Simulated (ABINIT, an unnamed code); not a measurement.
# Tl2Te (Fm-3m): response to strain, field and displacements

How stiff is Tl2Te (Fm-3m), and how do its ions respond?

Calculated with ABINIT 10.8.3; DFT LDA, scalar-relativistic, plane waves, HGH norm-conserving pseudopotentials.

This is a report of a sequence of runs, with most program output left out.

The structure was built from a prototype and need not be the compound's stable phase.

### Step 1. Starting point

It takes space group Fm-3m (No. 225, cubic). The conventional cell has a = 7.538 Å, b = 7.538 Å, c = 7.538 Å, α = 90.00°, β = 90.00°, γ = 90.00°. Nearest to Te lie 8 Tl at 3.26 Å. Nearest to Tl lie 4 Te at 3.26 Å. Farther neighbours and most contacts between anions are not listed.

### Step 2. Relaxation

The harmonic expansion needs vanishing forces, and a free crystal bears no stress, so cell and atoms are brought to rest. Stress is more sensitive to the basis than forces are: the last 3 Ha under the cutoff are smoothed with ecutsm.

The starting cell comes from a relaxation made beforehand in the unnamed code (LDA, PseudoDojo NC).

Input file relax.abi:

```
# relaxation
ionmov 2
optcell 2
dilatmx 1.08
ntime 40
tolmxf 1.0d-05
tolvrs 1.0d-14
prtwf 0
prtden 0
chksymtnons 0

# basis, mesh and filling
ecut 26.0
ecutsm 3.0
ixc 7
ngkpt 8 8 8
nshiftk 1
shiftk 0.0 0.0 0.0
istwfk *1
occopt 1
nband 6
nstep 100
diemac 9.0
prtebands 0
prtgsr 0
useylm 1

# cell and atoms
acell 10.07295492 10.07295492 10.07295492
rprim 
    0.0 0.7071067812 0.7071067812
    0.7071067812 0.0 0.7071067812
    0.7071067812 0.7071067812 0.0
ntypat 2
znucl 52 81
natom 3
typat 1 2 2
xred 
    0.0 0.0 0.0
    0.25 0.25 0.25
    0.75 0.75 0.75
pp_dirpath "./pseudo"
pseudos "Te.hgh, Tl.hgh"
```

The run is started by

```sh
$ OMP_NUM_THREADS=1 mpirun -n 4 abinit relax.abi > relax.log
```

Step by step:

```csv
step,energy less that of the first step (eV),largest force (eV/Å),volume (Å³)
1,0.0000,0.0000,107.09
2,-0.0029,0.0000,106.70
3,-0.0204,0.0000,101.55
4,-0.0205,0.0000,101.95
5,-0.0205,0.0000,101.92
```

```csv
"conventional cell, symmetrised",before,after,change
a (Å),7.538,7.415,-1.6 %
b (Å),7.538,7.415,-1.6 %
c (Å),7.538,7.415,-1.6 %
volume (Å³/atom),35.70,33.97,-4.8 %
```

Final coordinates:

```cif
data_structure
_symmetry_space_group_name_H-M 'P 1'
_symmetry_Int_Tables_number 1
_cell_length_a 5.2432
_cell_length_b 5.2432
_cell_length_c 5.2432
_cell_angle_alpha 60.000
_cell_angle_beta 60.000
_cell_angle_gamma 60.000
_cell_volume 101.92
loop_
_atom_site_label
_atom_site_type_symbol
_atom_site_fract_x
_atom_site_fract_y
_atom_site_fract_z
_atom_site_occupancy
Te1 Te 0.00000 0.00000 0.00000 1
Tl2 Tl 0.25000 0.25000 0.25000 1
Tl3 Tl 0.75000 0.75000 0.75000 1
```

Numbers from this step:

```yaml
volume_per_atom: 33.97 Å³
pressure: -3.98e-5 GPa
```

The volume changes by -4.8 % from the cell with which this run began.

### Step 3. Self-consistent run for the response

The response is built on these wavefunctions, so the potential is converged far more tightly than an energy would need. The mesh is shifted off Γ, since shifted meshes converge sums over the zone faster. ecutsm smooths the kinetic energy at the cutoff, which the strain response needs since the basis changes with the cell.

Input file gs.abi:

```
# ground state
tolvrs 1.0d-16
prtden 1
prtwf 1

# basis, mesh and filling
ecut 26.0
ecutsm 3.0
ixc 7
ngkpt 6 6 6
nshiftk 4
shiftk 
    0.5 0.5 0.5
    0.5 0.0 0.0
    0.0 0.5 0.0
    0.0 0.0 0.5
istwfk *1
occopt 1
nband 6
nstep 100
diemac 9.0
prtebands 0
prtgsr 0
useylm 1

# cell and atoms
acell 9.90817178 9.90817178 9.90817178
rprim 
    0.0 0.7071067812 0.7071067812
    0.7071067812 0.0 0.7071067812
    0.7071067812 0.7071067812 0.0
ntypat 2
znucl 52 81
natom 3
typat 1 2 2
xred 
    0.0 0.0 0.0
    0.25 0.25 0.25
    0.75 0.75 0.75
pp_dirpath "./pseudo"
pseudos "Te.hgh, Tl.hgh"
```

The run is started by

```sh
$ OMP_NUM_THREADS=1 mpirun -n 4 abinit gs.abi > gs.log
```

Numbers from this step:

```
pressure : -0.07016 GPa
```

The cell stands at -0.070 GPa, close enough for phonons.

### Step 4. Empty bands

Empty bands on the ground state's density check that the gap assumed so far is there in this cell.

Input file gap.abi:

```
# empty bands on the ground state's density
iscf -2
getden_filepath "gso_DEN"
tolwfr 1.0d-12
nbdbuf 2
prtwf 0

# basis, mesh and filling
ecut 26.0
ecutsm 3.0
ixc 7
ngkpt 8 8 8
nshiftk 1
shiftk 0.0 0.0 0.0
istwfk *1
occopt 1
nband 10
nstep 100
diemac 9.0
prtebands 0
prtgsr 0
useylm 1

# cell and atoms
acell 9.90817178 9.90817178 9.90817178
rprim 
    0.0 0.7071067812 0.7071067812
    0.7071067812 0.0 0.7071067812
    0.7071067812 0.7071067812 0.0
ntypat 2
znucl 52 81
natom 3
typat 1 2 2
xred 
    0.0 0.0 0.0
    0.25 0.25 0.25
    0.75 0.75 0.75
pp_dirpath "./pseudo"
pseudos "Te.hgh, Tl.hgh"
```

The run is started by

```sh
$ OMP_NUM_THREADS=1 mpirun -n 4 abinit gap.abi > gap.log
```

This step gave:

```
gap on the k-mesh : 0.1929 eV
```

In this cell the gap on the mesh is 0.19 eV, indirect (smallest direct 0.41 eV), so fixed occupations hold.

### Step 5. Zone-centre response

The derivative of the wavefunctions by k comes first, since the response to a field is built on it; then the field and the displacements that symmetry doesn't supply are solved at q = 0. Strain perturbations add the elastic tensor; with an inversion centre the piezoelectric one vanishes.

It reads the wavefunctions written in step 3.

Input file dfpt_gamma.abi:

```
ndtset 2

# common to the responses
getwfk_filepath "gso_WFK"
kptopt 2
nqpt 1
qpt 0.0 0.0 0.0
asr 0
chneut 0

# d/dk
rfelfd1 2
rfdir1 1 1 1
iscf1 -3
tolwfr1 1.0d-20

# displacements, field, strain
rfphon2 1
rfatpol2 1 3
rfdir2 1 1 1
rfelfd2 3
getddk2 1
rfstrs2 3
tolvrs2 1.0d-10
prtwf2 0

# basis, mesh and filling
ecut 26.0
ecutsm 3.0
ixc 7
ngkpt 6 6 6
nshiftk 4
shiftk 
    0.5 0.5 0.5
    0.5 0.0 0.0
    0.0 0.5 0.0
    0.0 0.0 0.5
istwfk *1
occopt 1
nband 6
nstep 100
diemac 9.0
prtebands 0
prtgsr 0
useylm 1

# cell and atoms
acell 9.90817178 9.90817178 9.90817178
rprim 
    0.0 0.7071067812 0.7071067812
    0.7071067812 0.0 0.7071067812
    0.7071067812 0.7071067812 0.0
ntypat 2
znucl 52 81
natom 3
typat 1 2 2
xred 
    0.0 0.0 0.0
    0.25 0.25 0.25
    0.75 0.75 0.75
pp_dirpath "./pseudo"
pseudos "Te.hgh, Tl.hgh"
```

The run is started by

```sh
$ OMP_NUM_THREADS=1 mpirun -n 4 abinit dfpt_gamma.abi > dfpt_gamma.log
```

Numbers from this step:

```yaml
miss_of_the_charge_sum_rule: 0.1366 e
largest_acoustic_frequency_at_the_zone_centre_before_the_sum_rule: 0.05 cm⁻¹
highest_optical_zone_centre_mode_no_lo_to_term: 84.82 cm⁻¹
lowest_optical_zone_centre_mode: 60.19 cm⁻¹
mean_high_frequency_dielectric_constant: 39.62
largest_born_charge_in_size_third_of_the_trace: 3.454 e
```

Born charge (rows field, columns displacement), before the sum rule (e), principal values of the symmetric part by kind of site:

```csv
atom,atoms with these values,low,middle,high,mean
Te1,1,-3.45,-3.45,-3.45,-3.45
Tl2,2,1.80,1.80,1.80,1.80
```

In full for Te1:

```
-3.45  0.00  0.00
 0.00 -3.45  0.00
 0.00  0.00 -3.45
```

High-frequency dielectric tensor:

```
39.62  0.00  0.00
 0.00 39.62  0.00
 0.00  0.00 39.62
```

The acoustic modes at Γ come out as far as 0.1 cm⁻¹ from zero, where they should vanish, a small numerical error; the Born charges miss their sum rule by 0.14 e, too much: mesh or cutoff is short for the field response.

### Step 6. Modes with the sum rule

anaddb reads the merged derivatives, imposes the acoustic sum rule and charge neutrality, and adds the LO-TO term along chosen directions. Relaxed-ion constants follow from the clamped ones, the internal strain and the force constants.

Input file anaddb.abi:

```
ddb_filepath "gamma_DDB"
output_file "anaddb.abo"
outdata_prefix "anaddb"
asr 1
chneut 1
enunit 2
eivec 1
nph1l 1
qph1l 0.0 0.0 0.0 1.0
dieflag 3
nph2l 3
qph2l 
    1.0 0.0 0.0 0.0
    0.0 0.0 1.0 0.0
    1.0 1.0 1.0 0.0
elaflag 3
instrflag 1
```

Input file mrgddb.in:

```
gamma_DDB
merged
2
dfpt_gammao_DS2_DDB
gso_DDB
```

The run is started by

```sh
$ mrgddb < mrgddb.in > mrgddb.log
$ OMP_NUM_THREADS=1 anaddb anaddb.abi > anaddb.log
```

This step gave:

```yaml
mean_static_dielectric_constant: 48.07
highest_mode_moved_by_the_lo_to_term: 93.43 cm⁻¹
```

No LO-TO term; unit eigenvectors of the mass-weighted matrix, from anaddb's displacements. The modes at Γ (shares of kinetic energy by element, %):

```csv
mode,frequency (cm⁻¹),symmetry,Te %,Tl %
1,0.0,acoustic,24,76
2,0.0,acoustic,24,76
3,0.0,acoustic,24,76
4,60.2,T2g,0,100
5,60.2,T2g,0,100
6,60.2,T2g,0,100
7,84.8,T1u,76,24
8,84.8,T1u,76,24
9,84.8,T1u,76,24
```

Displacements in mode 4 (60.2 cm⁻¹), the largest set to 1:
```
Te1  0.00  0.00  0.00
Tl2  0.00  0.00 -1.00
Tl3  0.00  0.00  1.00
```

Displacements in mode 7 (84.8 cm⁻¹), the largest set to 1:
```
Te1  0.00  0.00  1.00
Tl2  0.00  0.00 -0.31
Tl3  0.00  0.00 -0.31
```

Trace of the oscillator strength, degenerate modes summed. Infrared lines, with heights relative to the strongest:

```csv
position (cm⁻¹),lines merged,"IR intensity, relative"
60,3,0.0
85,3,100
```

Static dielectric tensor (ions relaxed, fixed cell):

```
48.07  0.00  0.00
 0.00 48.07  0.00
 0.00  0.00 48.07
```

The elastic tensors in this log are not taken as results: a check by finite strains did not confirm the stiffness within 3 %.

Before neutrality was imposed the Born charges missed it by 0.14 e, so ε₀, the LO modes and the intensities above are not converged in mesh or cutoff.

### Step 7. Sum rules set otherwise (asr 0)

Without the rule the raw error of the acoustic modes shows.

anaddb.abi, as its differences from that of step 6:

```diff
@@ -3,4 +3,4 @@
 outdata_prefix "anaddb"
-asr 1
-chneut 1
+asr 0
+chneut 0
 enunit 2
```

mrgddb.in is that of step 6.

Read from the output:

| Item | Value |
| --- | --- |
| mean static dielectric constant | 48.00 |

Zone-centre frequencies as printed; negative means imaginary. Modes:

```csv
mode,frequency (cm⁻¹)
1,0.05
2,0.05
3,0.05
4,60.19
5,60.19
6,60.19
7,84.82
8,84.82
9,84.82
```

The elastic tensors in this log are not taken as results: a check by finite strains did not confirm the stiffness within 3 %.

### Step 8. Finite strains in the unnamed code

Finite strains of the cell give the same constants by another road.

This step: DFT LDA, scalar-relativistic, plane waves, PseudoDojo norm-conserving pseudopotentials (unnamed code).

Input file input.yaml:

```yaml
crystal:
  lattice:
    - [0.0, 3.7074872191, 3.7074872191]
    - [3.7074872191, 0.0, 3.7074872191]
    - [3.7074872191, 3.7074872191, 0.0]
  atoms:
    - { symbol: Te, position: [0.0, 0.0, 0.0] }
    - { symbol: Tl, position: [0.25, 0.25, 0.25] }
    - { symbol: Tl, position: [0.75, 0.75, 0.75] }
kpoints:
  mp_grid: { grid: [8, 8, 8] }
hamiltonian:
  xc: lda
  pseudopotentials: { kind: nc, accuracy: standard }
scf:
  occupations: { method: fixed }
output:
  forces: true
  stress: true
  eigenvalues: true
elastic:
  mode: relaxed_ion
```

The run is started by

```sh
$ dft run input.yaml --threads 4 --pin off --max-ram 8192MiB --backend cpu --events-out ev --progress --plain --runs-dir out
```

Run time: 2.3 min. Hardware: 4 threads; peak memory 1.2 GiB.

Numbers from this step:

* pressure: 1.541 GPa
* gap on the k-mesh: 0.3036 eV

The Voigt bulk modulus by finite strains is 34.92 GPa.

### Step 9. Side by side

The two runs side by side. Further quantities:

```csv
quantity,ABINIT,unnamed code
C11 (GPa),29.38,38.59
C12 (GPa),24.67,33.08
C13 (GPa),24.67,33.08
C22 (GPa),29.38,38.59
C23 (GPa),24.67,33.08
C33 (GPa),29.38,38.59
C44 (GPa),0.6,0.57
C55 (GPa),0.6,0.57
C66 (GPa),0.6,0.57
```

### Step 10. What came out

```yaml
space_group_after_relaxation: Fm-3m
volume_per_atom: 34.0 Å³
highest_optical_zone_centre_mode_no_lo_to_term: 84.8 cm⁻¹
lowest_optical_zone_centre_mode: 60.2 cm⁻¹
highest_mode_moved_by_the_lo_to_term_probably_not_converged_in_the_k_mesh: 93.4 cm⁻¹
mean_high_frequency_dielectric_constant_probably_not_converged_in_the_k_mesh: 39.6
largest_born_charge_in_size_third_of_the_trace_probably_not_converged_in_the_k_mesh: 3.45 e
mean_static_dielectric_constant_probably_not_converged_in_the_k_mesh: 48.1
imaginary_optical_modes_at_the_zone_centre_no_q_mesh_in_this_session: none
```

The stiffness from the strain response is not confirmed: its largest constant differs from that of finite strains by 31 % of its own size. The two runs use different potentials, and the cell was relaxed for the first set alone: the unnamed code finds it at 1.5 GPa, which shifts its constants. By finite strains the bulk modulus in this cell is 34.92 GPa. At the LDA level the optical modes of Tl2Te (Fm-3m) at the zone centre (no LO-TO term) run from 60 to 85 cm⁻¹. Along the directions run, the highest mode that the macroscopic field moves lies at 93 cm⁻¹. Lattice motion raises the mean dielectric constant from 39.62 to 48.07. The Born charges miss their sum rule by 0.14 e, a sign that the k mesh or the cutoff is short for the field response. ε∞, the Born charges and what follows from them are probably not converged in the k mesh. These are harmonic frequencies at zero temperature: anharmonic shifts and linewidths and thermal expansion are left out. Spin-orbit coupling is left out, which can matter for the heavy elements here. The HGH files keep few electrons and have no core correction, which is cheap but rough for Tl. The structure is a hypothetical one, built on a prototype.

[Host names and launcher messages were left out of these logs when they were recorded.]

[Logs are printed without paths, hosts, clocks, repeated set-up lines and the standing remarks that a program may print on its own settings, such as how far it seeks lower states.]

[Hosts, paths, dates, database ids (printed as entryN), source tags and the programs' standing remarks are cut or masked in the printed files.]
